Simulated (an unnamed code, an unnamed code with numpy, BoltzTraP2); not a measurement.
# Strain and the band edges of LuGaN2 (invented, CuAu-ordered zincblende type)

What does a small strain do to the gap and valleys of LuGaN2 (invented, CuAu-ordered zincblende type)? The cell was relaxed beforehand at this level; its volume lies 20.6 % under that of the starting entry.

Program: the unnamed code. Level of theory: DFT PBEsol, scalar-relativistic, plane waves, PAW. Results are calculated unless marked as measured.

Report form: the programs' logs are mostly left out.

## (1) Set-up

The structure is tetragonal, space group P-4m2 (No. 115). Conventional cell: a = 3.402 Å, b = 3.402 Å, c = 4.769 Å, α = 90.00°, β = 90.00°, γ = 90.00°. Ga has 4 N at 2.00 Å nearest. Nearest to Lu lie 4 N at 2.16 Å. N has 2 Ga at 2.00 Å and 2 Lu at 2.16 Å nearest. Farther neighbours and most contacts between anions are not listed.

Coordinates:

```cif
data_structure
_symmetry_space_group_name_H-M 'P 1'
_symmetry_Int_Tables_number 1
_cell_length_a 3.4015
_cell_length_b 3.4015
_cell_length_c 4.7691
_cell_angle_alpha 90.000
_cell_angle_beta 90.000
_cell_angle_gamma 90.000
_cell_volume 55.18
loop_
_atom_site_label
_atom_site_type_symbol
_atom_site_fract_x
_atom_site_fract_y
_atom_site_fract_z
_atom_site_occupancy
Ga1 Ga 0.00000 0.00000 0.00000 1
Lu2 Lu 0.50000 0.50000 0.50000 1
N3 N 0.00000 0.50000 0.22208 1
N4 N 0.50000 0.00000 0.77792 1
```

## (2) Tight relaxation

The runs that follow take small differences, which need a base closer to rest than an ordinary relaxation gives.

input.yaml reads:

```yaml
crystal:
  lattice:
    - [3.401514596, 0.0, 0.0]
    - [0.0, 3.401514596, 0.0]
    - [0.0, 0.0, 4.7691485068]
  atoms:
    - { symbol: Ga, position: [0.0, 0.0, 0.0] }
    - { symbol: Lu, position: [0.5, 0.5, 0.5] }
    - { symbol: "N", position: [0.0, 0.5, 0.2220842965] }
    - { symbol: "N", position: [0.5, 0.0, 0.7779157035] }
kpoints:
  mp_grid: { grid: [8, 8, 6] }
hamiltonian:
  xc: pbesol
scf:
  occupations: { method: fixed }
output:
  forces: true
  stress: true
  eigenvalues: true
  write_density: true
  write_potential: true
  elf: true
  volumetric_format: npy
relax:
  adjacent_minimum: "off"
  f_tol: 0.001
  max_steps: 60
  cell: { stress_tol: 0.01 }
```

The run is started by

```
> dft run input.yaml --threads 2 --pin off --max-ram 5120MiB --backend cpu --events-out ev --progress --plain --runs-dir out
```

Run time: 19 s. Hardware: 2 threads of AMD EPYC 7R43, shared host; peak memory 0.41 GiB.

Little changed from the start: no atom moved by 0.005 Å and no cell edge by 0.1 %.

Numbers from this step:

```
free energy                         : -19115.4290 eV
pressure                            : -0.005393 GPa
energy per atom                     : -4778.8572 eV
volume per atom                     : 13.80 Å³
VBM k                               : -0.5, -0.5, 0
CBM k                               : 0, 0, 0
gap on the ground-state mesh        : 1.012 eV
direct gap on the ground-state mesh : 2.045 eV
```

## (3) Curvature at the band edges

Central differences along 13 directions give the curvature at each extremum. Two step lengths are used, which the caption names.

input.yaml, the sections that differ from step 2:

```yaml
scf:
  occupations: { method: gaussian, width: 0.01 }
  n_extra_bands: 10
output:
  eigenvalues: true
  eigenstates:
    kpoints:
      - [0.0, 0.0, 0.0]
      - [0.004330943, 0.0, 0.0]
      - [0.0, 0.004330943, 0.0]
      - [0.0, 0.0, 0.006072268]
      - [0.003062439, 0.003062439, 0.0]
      - [0.003062439, -0.003062439, 0.0]
      - [0.003062439, 0.0, 0.004293742]
      - [0.003062439, 0.0, -0.004293742]
      [... 151 more points cut here ...]
checkpoint:
  read: start.run
  write: ck
  compress: false
  write_wavefunctions: false
  write_every: 100000
# crystal, kpoints, hamiltonian: as in step 2
# relax: removed
```

Elapsed: 22 s, on 2 threads; peak memory 0.44 GiB.

This step gave:

```
gap                             : 1.012 eV
least direct gap at the extrema : 2.045 eV
```

Principal masses from central differences at 0.008 and 0.03 1/Å; none where several bands meet, where no mass tensor could be fitted or where the gap at the point is too small for a parabola. Band extrema:

```
      band  point    k1    k2    k3  valleys in the zone  degeneracy  E - E_VBM (eV)  direct gap there (eV)  m1 (m_e)  m2 (m_e)  m3 (m_e)  DOS mass of one valley (m_e)  conductivity mass (m_e)  non-parabolicity (1/eV)
conduction      Γ     0     0     0                    1           1           1.012                  2.045     0.206     0.206     0.301                         0.233                     0.23                        -
   valence      M  -0.5  -0.5     0                    1           1               0                  2.672     0.953      2.54      2.54                          1.83                     1.63                        -
   valence      Z     0     0  -0.5                    1           2         -0.1257                  3.727         -         -         -                             -                        -                        -
```

The refined gap is 1.012 eV, within a few meV of the value on the ground-state mesh. Spin–orbit coupling is left out, and with these heavy atoms it can move the edges and change the masses.

## (4) Strained cell: uniform, +0.5 %

Uniform scaling of the cell gives the volume potentials and the stiffness against it.

The cell differs from the one that the last finished run ended in (a 3.402 → 3.419 Å, b 3.402 → 3.419 Å, c 4.769 → 4.793 Å).

input.yaml reads:

```yaml
crystal:
  lattice:
    - [3.418522169, 0.0, 0.0]
    - [0.0, 3.418522169, 0.0]
    - [0.0, 0.0, 4.7929942493]
  atoms:
    - { symbol: Ga, position: [0.0, 0.0, 0.0] }
    - { symbol: Lu, position: [0.5, 0.5, 0.5] }
    - { symbol: "N", position: [0.0, 0.5, 0.2220842965] }
    - { symbol: "N", position: [0.5, 0.0, 0.7779157035] }
kpoints:
  mp_grid: { grid: [6, 6, 6] }
hamiltonian:
  xc: pbesol
scf:
  occupations: { method: gaussian, width: 0.01 }
  n_extra_bands: 7
output:
  forces: true
  stress: true
  eigenvalues: true
  eigenstates: { kpoints: [[0.0, 0.0, 0.0], [0.5, 0.5, 0.0]] }
  write_potential: true
  volumetric_format: npy
relax:
  adjacent_minimum: "off"
  f_tol: 0.002
  max_steps: 30
```

Elapsed: 18 s, on 2 threads; peak memory 0.4 GiB.

No atom moved by 0.005 Å in the relaxation.

A gap read on the k-mesh alone can miss the band edges.

From the run's Fermi level; bands 1 to 24 are filled. Levels at the listed points:

```
 k1   k2  k3  band 22 (eV)  band 23 (eV)  band 24 (eV)  band 25 (eV)  band 26 (eV)  band 27 (eV)
  0    0   0        -1.769        -1.486        -1.486        0.4801         1.698          4.89
0.5  0.5   0        -2.332        -2.332       -0.4801         2.191         2.932         2.932
```

The pressure is -2.15 GPa.

## (5) Strained cell: uniform, -0.5 %

The same strain reversed: the difference of the two runs gives the linear term.

The cell differs from the one that the last finished run ended in (a 3.419 → 3.385 Å, b 3.419 → 3.385 Å, c 4.793 → 4.745 Å).

input.yaml: that of step 4 with these lines changed.

```diff
@@ -2,5 +2,5 @@
   lattice:
-    - [3.418522169, 0.0, 0.0]
-    - [0.0, 3.418522169, 0.0]
-    - [0.0, 0.0, 4.7929942493]
+    - [3.384507023, 0.0, 0.0]
+    - [0.0, 3.384507023, 0.0]
+    - [0.0, 0.0, 4.7453027643]
   atoms:
```

Wall time 17 s (2 threads); peak memory 0.4 GiB; 31 s of CPU time.

Hardly anything moved in the relaxation; the energy changed by under 0.2 meV an atom.

From the run's Fermi level; bands 1 to 24 are filled. Levels at the listed points:

```
 k1   k2  k3  band 22 (eV)  band 23 (eV)  band 24 (eV)  band 25 (eV)  band 26 (eV)  band 27 (eV)
  0    0   0        -1.886        -1.591        -1.591        0.5315         1.595         4.892
0.5  0.5   0        -2.461        -2.461       -0.5315         2.138         2.925         2.925
```

The pressure is 2.28 GPa.

## (6) Strained cell: along x, +0.5 %

A stretch along x gives the potentials and stresses for that axis.

The cell differs from the one that the last finished run ended in (a 3.385 → 3.419 Å, b 3.385 → 3.402 Å, c 4.745 → 4.769 Å).

input.yaml: that of step 5 with these lines changed.

```diff
@@ -2,5 +2,5 @@
   lattice:
-    - [3.384507023, 0.0, 0.0]
-    - [0.0, 3.384507023, 0.0]
-    - [0.0, 0.0, 4.7453027643]
+    - [3.418522169, 0.0, 0.0]
+    - [0.0, 3.401514596, 0.0]
+    - [0.0, 0.0, 4.7691485068]
   atoms:
```

Run time: 33 s. Hardware: 2 threads; peak memory 0.44 GiB; 62 s of CPU time.

Hardly anything moved in the relaxation; the energy changed by under 0.2 meV an atom.

From the run's Fermi level; bands 1 to 24 are filled. Levels at the listed points:

```
 k1   k2  k3  band 22 (eV)  band 23 (eV)  band 24 (eV)  band 25 (eV)  band 26 (eV)  band 27 (eV)
  0    0   0        -1.802        -1.539        -1.506        0.4956          1.66          4.89
0.5  0.5   0        -2.374        -2.365       -0.4956         2.193         2.913         2.939
```

## (7) Strained cell: along x, -0.5 %

The opposite sign, so that central differences cancel the even orders.

The cell differs from the one that the last finished run ended in (a 3.419 → 3.385 Å).

input.yaml: that of step 6 with these lines changed.

```diff
@@ -2,3 +2,3 @@
   lattice:
-    - [3.418522169, 0.0, 0.0]
+    - [3.384507023, 0.0, 0.0]
     - [0.0, 3.401514596, 0.0]
```

Elapsed: 33 s, on 2 threads; peak memory 0.4 GiB.

No atom moved by 0.005 Å in the relaxation.

From the run's Fermi level; bands 1 to 24 are filled. Levels at the listed points:

```
 k1   k2  k3  band 22 (eV)  band 23 (eV)  band 24 (eV)  band 25 (eV)  band 26 (eV)  band 27 (eV)
  0    0   0        -1.852         -1.57        -1.537        0.5152         1.635         4.893
0.5  0.5   0        -2.429         -2.42       -0.5152         2.139         2.917         2.945
```

## (8) Strained cell: along z, +0.5 %

A stretch along z gives the potentials and stresses for that axis.

The cell differs from the one that the last finished run ended in (a 3.385 → 3.402 Å, c 4.769 → 4.793 Å).

input.yaml: that of step 7 with these lines changed.

```diff
@@ -2,5 +2,5 @@
   lattice:
-    - [3.384507023, 0.0, 0.0]
+    - [3.401514596, 0.0, 0.0]
     - [0.0, 3.401514596, 0.0]
-    - [0.0, 0.0, 4.7691485068]
+    - [0.0, 0.0, 4.7929942493]
   atoms:
```

Wall time 19 s (2 threads); peak memory 0.4 GiB; 33 s of CPU time.

From the run's Fermi level; bands 1 to 24 are filled. Levels at the listed points:

```
 k1   k2  k3  band 22 (eV)  band 23 (eV)  band 24 (eV)  band 25 (eV)  band 26 (eV)  band 27 (eV)
  0    0   0        -1.819        -1.518        -1.518        0.4994         1.673         4.892
0.5  0.5   0        -2.388        -2.388       -0.4994         2.139         2.937         2.937
```

## (9) Strained cell: along z, -0.5 %

The cell differs from the one that the last finished run ended in (c 4.793 → 4.745 Å).

input.yaml: that of step 8 with these lines changed.

```diff
@@ -4,3 +4,3 @@
     - [0.0, 3.401514596, 0.0]
-    - [0.0, 0.0, 4.7929942493]
+    - [0.0, 0.0, 4.7453027643]
   atoms:
```

The job ended after 19 s (2 threads; peak memory 0.39 GiB; 34 s of CPU time).

From the run's Fermi level; bands 1 to 24 are filled. Levels at the listed points:

```
 k1   k2  k3  band 22 (eV)  band 23 (eV)  band 24 (eV)  band 25 (eV)  band 26 (eV)  band 27 (eV)
  0    0   0        -1.835         -1.56         -1.56        0.5115          1.62         4.889
0.5  0.5   0        -2.407        -2.407       -0.5115         2.193          2.92          2.92
```

## (10) Deformation potentials

Levels of different cells share no zero. Differences between bands need none; single edges are taken against the potential at the nuclei and a deep semicore band.

This step: DFT PBEsol, scalar-relativistic, plane waves, PAW (unnamed code with numpy post-processing).

This step gave:

```yaml
modulus_for_uniform_scaling_voigt: 147.6 GPa
conduction_volume_potential: -1.879 eV, from the deepest semicore band
valence_volume_potential: 1.548 eV, from the deepest semicore band
longitudinal_constants: 249.7, 249.7, 192.5 GPa, along x, y and z of the run's Cartesian frame, ions relaxed
effective_acoustic_potentials: 1.86, 1.66 eV, electrons and holes, as the scattering model takes them: the volume part, with a shear part where a uniaxial potential or b and d were obtained; below cubic symmetry the r.m.s. over the strain directions that were run, each counted once
bulk_modulus: 147.6 GPa
volume_deformation_potential_of_the_gap: -3.427 eV, dE_gap/dlnV
pressure_coefficient_of_the_gap: 23.2 meV/GPa
```

Central differences at +-0.005; hydro per unit volume strain; mean over a degenerate set; potential at the nuclei: smooth potential under a Gaussian of 0.2 Å, mean over atoms; neither reference gives absolute potentials. Deformation, by row:

```
strain        band  point  kx (Å⁻¹)  ky (Å⁻¹)  kz (Å⁻¹)  dE/d(strain), from the electrostatic potential at the nuclei (eV)  the same from the deepest semicore band (eV)  lowest branch less the mean (eV)  highest branch less the mean (eV)
 hydro  conduction      Γ         0         0         0                                                             -3.244                                        -1.879                                 -                                  -
 hydro     valence      M    -0.924    -0.924         0                                                              0.184                                         1.548                                 -                                  -
    xx  conduction      Γ         0         0         0                                                             -3.434                                        -2.582                                 -                                  -
    xx     valence      M    -0.924    -0.924         0                                                              0.485                                         1.338                                 -                                  -
    zz  conduction      Γ         0         0         0                                                             -2.844                                         -0.49                                 -                                  -
    zz     valence      M    -0.924    -0.924         0                                                              -0.42                                         1.934                                 -                                  -
```

One per cent more volume, by uniform scaling, moves the gap of 1.01 eV by -34 meV.

## (11) What came out

| Property | Result |
| --- | --- |
| modulus for uniform scaling (Voigt) | 147.6 GPa |
| conduction volume potential | -1.879 eV, from the deepest semicore band |
| valence volume potential | 1.548 eV, from the deepest semicore band |
| longitudinal constants | 249.7, 249.7, 192.5 GPa, along x, y and z of the run's Cartesian frame, ions relaxed |
| effective acoustic potentials | 1.86, 1.66 eV, electrons and holes, as the scattering model takes them: the volume part, with a shear part where a uniaxial potential or b and d were obtained; below cubic symmetry the r.m.s. over the strain directions that were run, each counted once |
| bulk modulus | 147.6 GPa |
| volume deformation potential of the gap | -3.427 eV, dE_gap/dlnV |
| pressure coefficient of the gap | 23.2 meV/GPa |

What this shows: The gap changes by -3.43 eV per unit of uniform volume strain, and by 23 meV per GPa of hydrostatic pressure. Uniform shrinking of the cell opens the gap. Differences between bands need no reference. Shifts of a single edge depend on the reference, and neither one used here is absolute. Spin–orbit coupling is left out, which can shift and split bands of the heavier elements. The structure was built on a prototype and is not known to exist; its stability against other structures was not tested. Heavy hole masses rest on level differences of a few meV, which the changing plane-wave count disturbs at this cutoff; they can be off by a quarter.

[Launcher and loader lines and one remark on files are left out of these logs.]

[Logs are printed without paths, hosts, clocks, repeated set-up lines and the standing remarks that a program may print on its own settings, such as how far it seeks lower states.]

[Hosts, paths, dates, database ids (printed as entryN), source tags and the programs' standing remarks are cut or masked in the printed files.]
